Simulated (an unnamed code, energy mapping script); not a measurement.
## Spin model of EuAl4 from collinear orders

Aim: the exchange couplings of EuAl4 from the energies of a few collinear orders, and the ordering temperature that they give.

Method: LDA with U = 3.6 eV on Eu f, ortho-atomic projectors; plane waves, U on orthogonalised atomic orbitals unless named otherwise, collinear spin, no spin–orbit coupling, in the unnamed code.

### Step 1. Starting point

Symmetry: I4/mmm, No. 139, tetragonal system. The conventional cell has a = 4.336 Å, b = 4.336 Å, c = 11.192 Å, α = 90.00°, β = 90.00°, γ = 90.00°. Nearest to Eu lie 16 Al at 3.32 to 3.54 Å. Al has 8 Al at 2.65 to 3.07 Å and 4 Eu at 3.54 Å nearest. Al has 5 Al at 2.56 to 2.65 Å and 4 Eu at 3.32 Å nearest. Farther neighbours are not listed.

The cell comes from a database of computed structures, and need not be the one that the compound takes in experiment.

A Hubbard U penalises fractional filling of the shell. It raises the cost of virtual hops to the neighbours, so couplings that rest on such hops usually weaken.

### Step 2. Seed run in the crystal's own cell

A corrected shell can settle in several orbital fillings. One parallel run, with an occupation width a fifth wider than the orders use, therefore is to supply the occupation matrices. All orders start from them.

Contents of input.yaml:

```yaml
crystal:
  lattice:
    - [-2.16793605, 2.16793605, 5.59596076]
    - [2.16793605, -2.16793605, 5.59596076]
    - [2.16793605, 2.16793605, -5.59596076]
  atoms:
    - { symbol: Eu, position: [0.0, 0.0, 0.0], spin: 7.0 }
    - { symbol: Al, position: [0.75, 0.25, 0.5] }
    - { symbol: Al, position: [0.25, 0.75, 0.5] }
    - { symbol: Al, position: [0.61421814, 0.61421814, 0.0] }
    - { symbol: Al, position: [0.38578186, 0.38578186, 0.0] }
magnetization:
  spin_polarized: true
kpoints:
  mp_grid: { grid: [9, 9, 9] }
hamiltonian:
  xc: lda
  hubbard:
    sites: [{ species: Eu, l: f, u_eff: 3.6 }]
    projectors: ortho-atomic
scf:
  occupations: { method: fermi_dirac, width: 0.12 }
output:
  eigenvalues: true
```

Launch:

```sh
$ dft run input.yaml --threads 4 --pin off --max-ram 8192MiB --backend cpu --events-out ev --progress --plain --runs-dir out
```

Numbers of over 12 decimals in the logs are rounded to 6 here.

What it wrote:

```text
basis.fft_grid_basis auto: the FFT boxes are laid along the combinations [[1, 0, 1], [0, 1, 1], [0, 0, 1]] of the cell's own vectors, 4.336, 4.336 and 6.381 Å long. The dense box has 30×30×45 points. Along the cell's own vectors, as sized, it would have 45×45×45, 2.25 times as many. Of the 16 symmetry operations that the crystal satisfies within crystal.symmetry.tolerance (time reversal apart; of a slab, those that k [...]
Engine: dft, aarch64-unknown-linux-gnu
Pseudopotentials: kind: paw
Pseudopotential: Eu, paw, valence charge 17, recommended cutoff 420 eV (normal), Eu.paw
Pseudopotential: Al, paw, valence charge 3, recommended cutoff 420 eV (normal), Al.paw
Functional definition: SPW92
  exchange = slater_x
  correlation = pw_c
Crystal: 5 atoms, lattice volume = 105.203 Å³
Basis set: ecut = 420 eV, 2059 PW (Γ), FFT grids on a1+a3, a2+a3, a3
Bands: 28, of which v1, the nominal top of the filled ones, is band 15 counted from 1 (14 counted from 0)
Symmetry: 16 space group operations
Space group: I4/mmm (ITA 139), of the structure as read, at distance tolerance 4.7e-5 Å
Magnetic group: BNS 139.531 (UNI 1191), of the structure as read, at distance tolerance 4.7e-5 Å
k-points: 75 of 729
Non-local potential: Eu, projectors of the file, l = 0: 3, l = 1: 2, l = 2: 2, l = 3: 3
Non-local potential: Al, projectors of the file, l = 0: 2, l = 1: 2, l = 2: 1
PAW form: soft (Blöchl's): semilocal exchange-correlation on the pseudo side does not see the compensation charge
PAW frozen core: Eu, regenerated for the run's functional, and the local potential with it (the file was generated under x = pbe(κ = 0.804, μ = 0.219515), c = pbe(β = 0.066725))
PAW frozen core: Al, regenerated for the run's functional, and the local potential with it (the file was generated under x = pbe(κ = 0.804, μ = 0.219515), c = pbe(β = 0.066725))
PAW one-centre angular grid: Eu, 590 points (default); XC on 64 Gauss nodes
PAW one-centre angular grid: Al, 110 points (default); XC on 64 Gauss nodes
Initial density: superposition of atomic densities (chi_scale 0.1, normalization cell)
Initial wavefunctions: pseudopotential atomic-orbital guess
Functional: x = slater, c = lda
SCF iter   1: F=—  HF=-10617.413941 eV  |F-HF|=—  |Δ(HF+E_count)|=         —  Δρ=2.92e-2 (↑2.92e-2 ↓2.37e-2)  dr2=9.79e-1  dr2_m=4.03e-1  M=6.886 μB ∫|m|=6.977 μB  β_m=0.30  ethr=3.10e-3  ⟨swp⟩=7.0  Hψ=23727  notcnv=0  defer=64
preconditioner: auto → Kerker (q_TF=auto, 2.201 Å⁻¹)  [metal: Δε(μ)=0.042 eV  Ē_g=7.449 eV  σ=0.120 eV  W_gap=0.09  n_scr=14 (ndim 8)  ℏωp=16.6 eV  f_vac=0.000  D(μ)=1.85/eV (n_scr^D=10)]
spin=Collinear: Kerker preconditioning applied to the charge; magnetization (m = ρ↑ − ρ↓) channel mixes plain (no charge-response kernel on spin).
[...]
SCF iter   3: F=—  HF=-10618.348082 eV  |F-HF|=—  |Δ(HF+E_count)|=   1.09e-3  Δρ=1.75e-4 (↑1.75e-4 ↓1.53e-4)  dr2=2.65e-4  dr2_m=1.18e-5  M=7.032 μB ∫|m|=7.183 μB  β_m=0.29  ethr=1.22e-6  ⟨swp⟩=2.1  Hψ=7703  notcnv=0  defer=7
SCF iter   4: F=—  HF=-10618.348041 eV  |F-HF|=—  |Δ(HF+E_count)|=   4.13e-5  Δρ=1.20e-4 (↑1.10e-4 ↓1.20e-4)  dr2=1.72e-4  dr2_m=4.28e-6  M=7.032 μB ∫|m|=7.183 μB  β_m=0.62  ethr=9.14e-7  ⟨swp⟩=1.0  Hψ=4201  notcnv=0  defer=7
SCF iter   5: F=—  HF=-10618.348001 eV  |F-HF|=—  |Δ(HF+E_count)|=   3.95e-5  Δρ=9.15e-5 (↑9.15e-5 ↓3.57e-5)  dr2=1.33e-5  dr2_m=2.65e-6  M=7.032 μB ∫|m|=7.182 μB  β_m=0.81  ethr=5.94e-7  ⟨swp⟩=1.7  Hψ=4969  notcnv=0  defer=7
SCF iter   6: F=—  HF=-10618.347999 eV  |F-HF|=—  |Δ(HF+E_count)|=   2.40e-6  Δρ=5.74e-6 (↑5.74e-6 ↓5.10e-6)  dr2=5.52e-7  dr2_m=3.64e-10  M=7.032 μB ∫|m|=7.182 μB  β_m=0.86  ethr=4.57e-8  ⟨swp⟩=2.2  Hψ=5568  notcnv=0  defer=7
SCF iter   7: F=-10618.347999 eV  HF=-10618.347999 eV  |F-HF|=4.02e-8  |Δ(HF+E_count)|=   9.89e-8  Δρ=5.12e-6 (↑5.12e-6 ↓1.23e-6)  dr2=4.76e-8  dr2_m=5.29e-9  M=7.032 μB ∫|m|=7.182 μB  ethr=3.45e-10  ⟨swp⟩=3.5  Hψ=16379  notcnv=0
SCF 1 converged in 7 iterations: F = -10618.347999 eV  dr2 = 4.76e-8
[...]
SCF converged after 15 iterations (8 of them in the search for the orbital order of the open f shells)
Magnetization: 7.0315 μB (18.0158 up, 10.9842 down)
Absolute magnetization: 7.1832 μB (∫|ρ↑−ρ↓|, with the PAW one-centre terms)
Spin contamination: 0.0918 ħ² per cell (⟨S²⟩ above its minimum at these occupations)
Per-site moments (μB) at R_I (Å): [(6.886221, 1.370220), (-0.013696, 1.092098), (-0.013696, 1.092098), (-0.00706272, 1.054614), (-0.00706272, 1.054614)]
Free energy (F): -10618.347999 eV
Harris-Foulkes:  -10618.347999 eV  (|F-HF|=4.02e-8)
Internal energy: -10618.269870 eV  (E = F + TS)
E sigma→0 (E₀):  -10618.308935 eV
Entropy (-TS):   -0.078129 eV (-15.626 meV/atom)
Fermi energy:    8.260771 eV
--- Per-component energies (eV) ---
  E_band       = -13.533974
  E_kinetic    = 441.453655
  E_local      = -2487.755142  (includes V_loc(G=0)·N_el)
  E_nonlocal   = 527.174841
  E_hartree    = 1040.195983
  E_xc         = -331.506267
  E_vxc        = -317.667242  (∫ρ·V_xc dr)
  E_hubbard    = 0.209862  (on-site DFT+U / exact-exchange correction)
  E_vhub       = -12.005310  (the Hubbard potential's part of the band-sum identity)
  E_paw        = -7963.790946  (= ΣΔE_a)
  E_vpaw       = -245.114099  (= ΣTr[D̂ρ^β])
  E_aug_tail   = -0.000016  (compensation charges beyond the density's cutoff)
  E_ewald      = -1845.609596
  E_core_change = 1.357755  (= ΣΔE_core)
  E_smearing   = -0.078129  (= −TS)
  E_closure    = 0.000000  (closes the sum)
  Σ components = -10618.347999   (vs F -10618.347999, Δ=0.00e0)
--- Band table (eV; the first three rows and the last of 150) ---
  k-point 0 ↑: bands = [... 11 lower, 6.8734, 6.9952, 6.9952, 7.0021, 7.0301, 7.5196, 7.6095, 8.8423, ... 9 higher]
  k-point 1 ↑: bands = [... 11 lower, 6.9102, 6.9803, 6.9968, 7.0014, 7.0357, 7.1370, 7.9355, 8.5683, ... 9 higher]
  k-point 2 ↑: bands = [... 11 lower, 6.9616, 6.9901, 6.9906, 6.9926, 6.9968, 7.0364, 7.1446, 9.5041, ... 9 higher]
  k-point 74 ↓: bands = [... 11 lower, 8.6190, 9.3096, 10.0550, 10.5092, 10.8858, 11.0829, 11.6444, 11.8382, ... 9 higher]
Occupation matrices written to <dir>
```

Wall time 19 s (4 threads of Arm Neoverse V1, shared host); peak memory 0.65 GiB; 69 s of CPU time.

The column dr2 measures how far the density is from self-consistency, as an energy; F and HF (Harris–Foulkes) agree once it is small.

Numbers from this step:

```yaml
final_state: ferromagnetic
electrons_in_the_corrected_shells: 6.903 e
largest_moment: 6.886 μB
```

### Step 3. Parallel start in cell A (10 atoms)

Each cell gets its own parallel run on the same mesh, so that most of the mesh error cancels in the differences.

Contents of input.yaml:

```yaml
crystal:
  lattice:
    - [4.3358721, 0.0, 0.0]
    - [-2.16793605, 2.16793605, 5.59596076]
    - [0.0, -8.6717442, 0.0]
  atoms:
    - { symbol: Eu, position: [0.0, 0.0, 0.5], spin: 7.0 }
    - { symbol: Eu, position: [0.0, 0.0, 0.0], spin: 7.0 }
    - { symbol: Al, position: [0.25, 0.5, 0.375] }
    - { symbol: Al, position: [0.25, 0.5, 0.875] }
    - { symbol: Al, position: [0.75, 0.5, 0.625] }
    - { symbol: Al, position: [0.75, 0.5, 0.125] }
    - { symbol: Al, position: [0.61421814, 0.22843628, 0.80710907] }
    - { symbol: Al, position: [0.61421814, 0.22843628, 0.30710907] }
    - { symbol: Al, position: [0.38578186, 0.77156372, 0.69289093] }
    - { symbol: Al, position: [0.38578186, 0.77156372, 0.19289093] }
magnetization:
  spin_polarized: true
kpoints:
  mp_grid: { grid: [7, 7, 4] }
hamiltonian:
  xc: lda
  hubbard:
    sites:
      - { species: Eu, l: f, u_eff: 3.6 }
      - { site: 0, l: f, u_eff: 3.6, starting_ns: [{ spin: up, occupation_matrix: eu1_major }, { spin: down, occupation_matrix: eu1_minor }] }
      - { site: 1, l: f, u_eff: 3.6, starting_ns: [{ spin: up, occupation_matrix: eu1_major }, { spin: down, occupation_matrix: eu1_minor }] }
    projectors: ortho-atomic
    occupation_matrices:
      eu1_major:
        matrix:
          - [0.99, 0.0, 0.0, 0.0, 0.0, 0.0, 0.0]
          - [0.0, 0.985, 0.0, 0.0, 0.0, 0.0, 0.0]
          - [0.0, 0.0, 0.985, 0.0, 0.0, 0.0, 0.0]
          - [0.0, 0.0, 0.0, 0.987, 0.0, 0.0, 0.0]
          - [0.0, 0.0, 0.0, 0.0, 0.975, 0.0, 0.0]
          - [0.0, 0.0, 0.0, 0.0, 0.0, 0.985, 0.0]
          - [0.0, 0.0, 0.0, 0.0, 0.0, 0.0, 0.985]
      eu1_minor:
        matrix:
          - [0.001, 0.0, 0.0, 0.0, 0.0, 0.0, 0.0]
          - [0.0, 0.001, 0.0, 0.0, 0.0, 0.0, 0.0]
          - [0.0, 0.0, 0.001, 0.0, 0.0, 0.0, 0.0]
          - [0.0, 0.0, 0.0, 0.002, 0.0, 0.0, 0.0]
          - [0.0, 0.0, 0.0, 0.0, 0.002, 0.0, 0.0]
          - [0.0, 0.0, 0.0, 0.0, 0.0, 0.001, 0.0]
          - [0.0, 0.0, 0.0, 0.0, 0.0, 0.0, 0.001]
scf:
  occupations: { method: fermi_dirac, width: 0.1 }
output:
  eigenvalues: true
```

What it wrote:

```text
[...]
Crystal: 10 atoms, lattice volume = 210.406 Å³
Basis set: ecut = 420 eV, 4115 PW (Γ)
Bands: 46, of which v1, the nominal top of the filled ones, is band 29 counted from 1 (28 counted from 0)
Symmetry: 8 space group operations
[...]
k-points: 60 of 196
[...]
Starting moments: Σ|m| = 14 μB on 2 of 10 sites
[...]
SCF iter   1: F=—  HF=-21233.773006 eV  |F-HF|=—  |Δ(HF+E_count)|=         —  Δρ=1.99e-1 (↑1.99e-1 ↓1.51e-1)  dr2=5.45e0  dr2_m=5.88e1  M=14.638 μB ∫|m|=14.996 μB  β_m=1.00  ethr=3.10e-3  ⟨swp⟩=7.9  Hψ=27044  notcnv=0
[...]
SCF iter  10: F=—  HF=-21236.637891 eV  |F-HF|=—  |Δ(HF+E_count)|=   4.94e-2  Δρ=1.80e-4 (↑1.22e-4 ↓1.80e-4)  dr2=7.95e-5  dr2_m=2.54e-5  M=14.061 μB ∫|m|=14.371 μB  β_m=0.30  ethr=4.23e-7  ⟨swp⟩=2.1  Hψ=8732  notcnv=0  defer=415
[...]
spin-set hold released at iteration 10 (settled: charge residual and site-moment steps within their bounds): the magnetisation degrees of freedom join the quasi-Newton model from the next iteration; the mixer history was flushed
SCF iter  11: F=—  HF=-21236.661458 eV  |F-HF|=—  |Δ(HF+E_count)|=   2.36e-2  Δρ=2.34e-4 (↑1.35e-4 ↓2.34e-4)  dr2=5.67e-5  dr2_m=5.60e-5  M=14.060 μB ∫|m|=14.370 μB  β_m=0.65  ethr=1.37e-7  ⟨swp⟩=2.0  Hψ=9026  notcnv=0  defer=415
[...]
SCF iter  16: F=-21236.685325 eV  HF=-21236.685325 eV  |F-HF|=8.62e-10  |Δ(HF+E_count)|=   1.46e-8  Δρ=9.30e-7 (↑4.57e-7 ↓9.30e-7)  dr2=9.58e-10  dr2_m=7.79e-10  M=14.060 μB ∫|m|=14.367 μB  ethr=1.07e-10  ⟨swp⟩=2.4  Hψ=14660  notcnv=0
SCF 1 converged in 16 iterations: F = -21236.685325 eV  dr2 = 9.58e-10
[...]
SCF converged after 16 iterations
an eigenvalue changed by more than its tolerance at an iteration that met the thresholds in force, so the SCF went on 1 time: the last check found none over its tolerance
Magnetization: 14.0596 μB (36.0298 up, 21.9702 down)
Absolute magnetization: 14.3685 μB (∫|ρ↑−ρ↓|, with the PAW one-centre terms)
[...]
Per-site moments (μB) at R_I (Å): [(6.886487, 1.370220), (6.886487, 1.370220), (-0.013644, 1.092098), (-0.013644, 1.092098), (-0.013644, 1.092098), (-0.013644, 1.092098), (-0.00737995, 1.054614), (-0.00737995, 1.054614), (-0.00737995, 1.054614), (-0.00737995, 1.054614)]
Free energy (F): -21236.685325 eV
[...]
Internal energy: -21236.580313 eV  (E = F + TS)
E sigma→0 (E₀):  -21236.632819 eV
Entropy (-TS):   -0.105013 eV (-10.501 meV/atom)
Fermi energy:    8.262316 eV
[...]
--- Specified on-site occupations, and those of the state reported ---
  electrons in the specified blocks: 13.8020 specified, 13.8070 found
  site 1 (l=f) ↑: largest change of an orbital's occupation 0.0009; electrons 6.8920 specified, 6.8929 found; spectral distance 0.0015
[...]
site 1 (l=f) ↓: largest change of an orbital's occupation 0.0008; electrons 0.0090 specified, 0.0106 found; spectral distance 0.0012
[...]
--- Band table (eV; the first three rows and the last of 120) ---
  k-point 0 ↑: bands = [... 25 lower, 6.9975, 6.9980, 6.9984, 7.0044, 7.0243, 7.0348, 7.0436, 7.5184, ... 13 higher]
  k-point 1 ↑: bands = [... 25 lower, 6.9918, 6.9995, 7.0016, 7.0068, 7.0090, 7.0438, 7.1249, 7.1578, ... 13 higher]
  k-point 2 ↑: bands = [... 25 lower, 6.9602, 6.9919, 6.9919, 7.0027, 7.0027, 7.0387, 7.0387, 7.0940, ... 13 higher]
  k-point 59 ↓: bands = [... 25 lower, 9.6686, 10.1560, 10.7524, 10.9298, 11.2979, 11.3668, 11.9521, 12.6783, ... 13 higher]
Occupation matrices written to <dir>
```

Elapsed: 48 s, on 4 threads; peak memory 1.4 GiB; 2.8 min of CPU time.

Spin moment in the sphere by atom:

| atom | spin moment in the sphere (μB) |
| --- | --- |
| Eu1 | 6.89 |
| Eu2 | 6.89 |
| Al3 | -0.01 |
| Al4 | -0.01 |
| Al5 | -0.01 |
| Al6 | -0.01 |
| Al7 | -0.01 |
| Al8 | -0.01 |
| Al9 | -0.01 |
| Al10 | -0.01 |

The run ends ferromagnetic.

### Step 4. Order 2: compensated +−, cell A of 10 atoms

This order reverses 2 of the 4 neighbours at 4.34 Å, 4 of the 4 neighbours at 6.13 Å and 4 of the 8 neighbours at 6.38 Å, counted for an average magnetic atom.

input.yaml, as its differences from that of step 3:

```diff
@@ -7,3 +7,3 @@
     - { symbol: Eu, position: [0.0, 0.0, 0.5], spin: 7.0 }
-    - { symbol: Eu, position: [0.0, 0.0, 0.0], spin: 7.0 }
+    - { symbol: Eu, position: [0.0, 0.0, 0.0], spin: -7.0 }
     - { symbol: Al, position: [0.25, 0.5, 0.375] }
@@ -26,3 +26,3 @@
       - { site: 0, l: f, u_eff: 3.6, starting_ns: [{ spin: up, occupation_matrix: eu1_major }, { spin: down, occupation_matrix: eu1_minor }] }
-      - { site: 1, l: f, u_eff: 3.6, starting_ns: [{ spin: up, occupation_matrix: eu1_major }, { spin: down, occupation_matrix: eu1_minor }] }
+      - { site: 1, l: f, u_eff: 3.6, starting_ns: [{ spin: up, occupation_matrix: eu1_minor }, { spin: down, occupation_matrix: eu1_major }] }
     projectors: ortho-atomic
```

What it wrote:

```text
[...]
Crystal: 10 atoms, lattice volume = 210.406 Å³
Basis set: ecut = 420 eV, 4115 PW (Γ)
Bands: 46, of which v1, the nominal top of the filled ones, is band 29 counted from 1 (28 counted from 0)
Symmetry: 4 space group operations
[...]
k-points: 60 of 196
[...]
Starting moments: Σ|m| = 14 μB on 2 of 10 sites
Starting magnetic order: antiferromagnet; a translation exchanges its spin sublattices: spin-degenerate at every k-point
[...]
SCF iter   1: F=—  HF=-21233.820761 eV  |F-HF|=—  |Δ(HF+E_count)|=         —  Δρ=1.77e-1 (↑1.77e-1 ↓1.77e-1)  dr2=5.47e0  dr2_m=5.89e1  M=0.000 μB ∫|m|=14.941 μB  β_m=1.00  ethr=3.10e-3  ⟨swp⟩=7.5  Hψ=14574  notcnv=0  defer=2
[...]
SCF iter  16: F=-21236.678024 eV  HF=-21236.678024 eV  |F-HF|=1.12e-9  |Δ(HF+E_count)|=   1.52e-8  Δρ=9.22e-7 (↑9.22e-7 ↓9.22e-7)  dr2=7.41e-10  dr2_m=1.48e-9  M=0.000 μB ∫|m|=14.258 μB  ethr=1.36e-10  ⟨swp⟩=2.5  Hψ=4975  notcnv=0
SCF 1 converged in 16 iterations: F = -21236.678024 eV  dr2 = 7.41e-10
[...]
SCF converged after 16 iterations
Magnetization: 0.0000 μB (29.0000 up, 29.0000 down)
Absolute magnetization: 14.2606 μB (∫|ρ↑−ρ↓|, with the PAW one-centre terms)
[...]
Per-site moments (μB) at R_I (Å): [(6.883072, 1.370220), (-6.883072, 1.370220), (-0.00234331, 1.092098), (0.00234331, 1.092098), (-0.00234331, 1.092098), (0.00234331, 1.092098), (-0.000539588, 1.054614), (0.000539588, 1.054614), (0.000539588, 1.054614), (-0.000539588, 1.054614)]
Free energy (F): -21236.678024 eV
[...]
Internal energy: -21236.573328 eV  (E = F + TS)
E sigma→0 (E₀):  -21236.625676 eV
Entropy (-TS):   -0.104696 eV (-10.470 meV/atom)
Fermi energy:    8.261040 eV
[...]
--- Specified on-site occupations, and those of the state reported ---
  electrons in the specified blocks: 13.8020 specified, 13.8106 found
[...]
--- Band table (eV; the first three rows and the last of 120) ---
  k-point 0 ↑: bands = [... 25 lower, 7.4009, 7.6561, 7.7620, 7.9050, 8.0451, 8.8934, 8.9071, 8.9205, ... 13 higher]
  k-point 1 ↑: bands = [... 25 lower, 7.1157, 7.2464, 7.8964, 7.9071, 8.3099, 8.6216, 9.0755, 9.2956, ... 13 higher]
  k-point 2 ↑: bands = [... 25 lower, 7.0687, 7.1144, 7.9880, 8.0619, 8.2130, 8.2460, 9.5216, 9.8598, ... 13 higher]
  k-point 59 ↓: bands = [... 25 lower, 7.0316, 7.0433, 7.0760, 7.1227, 8.8440, 9.0549, 9.2149, 9.5687, ... 13 higher]
Occupation matrices written to <dir>
```

Wall time 22 s (4 threads); peak memory 1.3 GiB.

Spin moment in the sphere by atom:

| atom | spin moment in the sphere (μB) |
| --- | --- |
| Eu1 | 6.88 |
| Eu2 | -6.88 |
| Al3 | 0.00 |
| Al4 | 0.00 |
| Al5 | 0.00 |
| Al6 | 0.00 |
| Al7 | 0.00 |
| Al8 | 0.00 |
| Al9 | 0.00 |
| Al10 | 0.00 |

The run ends antiferromagnetic, 3.57 meV a magnetic atom above the parallel order of its cell (energies taken at zero occupation width, not the printed F).

(Continued in part 2 of 2.)

[Logs and program files are shortened in this print: banners, set-up blocks, solver, clock and traceback lines can be left out without a mark of their own.]

[Logs are printed without paths, hosts, clocks, repeated set-up lines and the standing remarks that a program may print on its own settings, such as how far it seeks lower states.]

[Hosts, paths, dates, database ids (printed as entryN), source tags and the programs' standing remarks are cut or masked in the printed files.]

[Where a cell is said to come from a database of computed structures, the database is the Materials Project.]
